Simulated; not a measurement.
A series of runs on PtS2 (1T monolayer).

The cell holds 3 atoms: 1 Pt and 2 S. Cell: a = 3.538 Å, b = 3.538 Å, c = 28.100 Å, α = 90.0°, β = 90.0°, γ = 120.0°. Vacuum lies along c.

```xyz
3
Lattice="3.5380 0.0000 0.0000 -1.7690 3.0640 0.0000 0.0000 0.0000 28.1000" Properties=species:S:1:pos:R:3
Pt    0.0000    0.0000   14.0500
S     0.0000    2.0427   15.2649
S     1.7690    1.0213   12.8351
```

The structure was relaxed with PBEsol. The runs that relaxed it are not among those shown. Spin-orbit coupling is left out unless a run names it.

G0W0 on PBEsol, 6×6×1 mesh, PAW set soft_1 files, bands and screening cutoff raised together. Program: an electronic-structure code.

| run | 1000 / bands | G0W0 gap (eV) |
| --- | --- | --- |
| 1099 bands, 135 eV | 0.9099 | 3.186 |
| 605 bands, 90 eV | 1.653 | 3.152 |
| 112 bands, 27 eV | 8.929 | 3.099 |

**Question.** Fit the values against 1000 / bands by a straight line and predict the withheld run, 289 bands, 54 eV (1000 / bands = 3.46). How good is the prediction?

Least squares: the means are x = 3.83 and y = 3.146 eV; Σ(x − x̄)(y − ȳ) = -0.3671 and Σ(x − x̄)² = 39.26, so the slope is -0.009351.

G0W0: 3.182 −0.00935 x eV, with an r.m.s. residual of 0.011 eV. It predicts 3.149 eV; the run gave 3.112 eV, a miss of −0.037 eV, 43 % of the range of the series. The form is too simple for this series.

With all rows in place the slope between neighbours lies between -0.04581 and -0.002349, so the series is no line and its intercept is not to be trusted; the two rows nearest to it give 3.228 eV.

Limits: not at the basis limit; coarse mesh for a sheet; no spin polarisation; d states lean on the start; no spin-orbit coupling.

[Paths, hosts, dates, memory and timing lines, banners, echoed tables and standing remarks are left out of the program output.]

Measured cost of this study's runs, whether or not they are used above (G0W0, PBEsol, PtS2, 3 atoms, k-mesh 6×6×1, cutoff 420 eV, contour deformation), all on 8 threads of Intel Xeon Platinum 8581C at 2.10GHz (Emerald Rapids), shared host:

| empty bands | screening cutoff | wall time |
| --- | --- | --- |
| 590 | 90 eV | 67 s |
| 274 | 54 eV | 16 s |
| 97 | 27 eV | 5.8 s |
| 1084 | 135 eV | 4.1 min |

[Logs are printed without paths, hosts, clocks, repeated set-up lines and the standing remarks that a program may print on its own settings, such as how far it seeks lower states.]

[Runs of the session that timed out or met a known fault of the program may be left out.]

[Cells called generated may have been cut or substituted from an entry of the Crystallography Open Database or the Materials Project.]

[Hosts, paths, dates, database ids (printed as entryN), source tags and the programs' standing remarks are cut or masked in the printed files.]
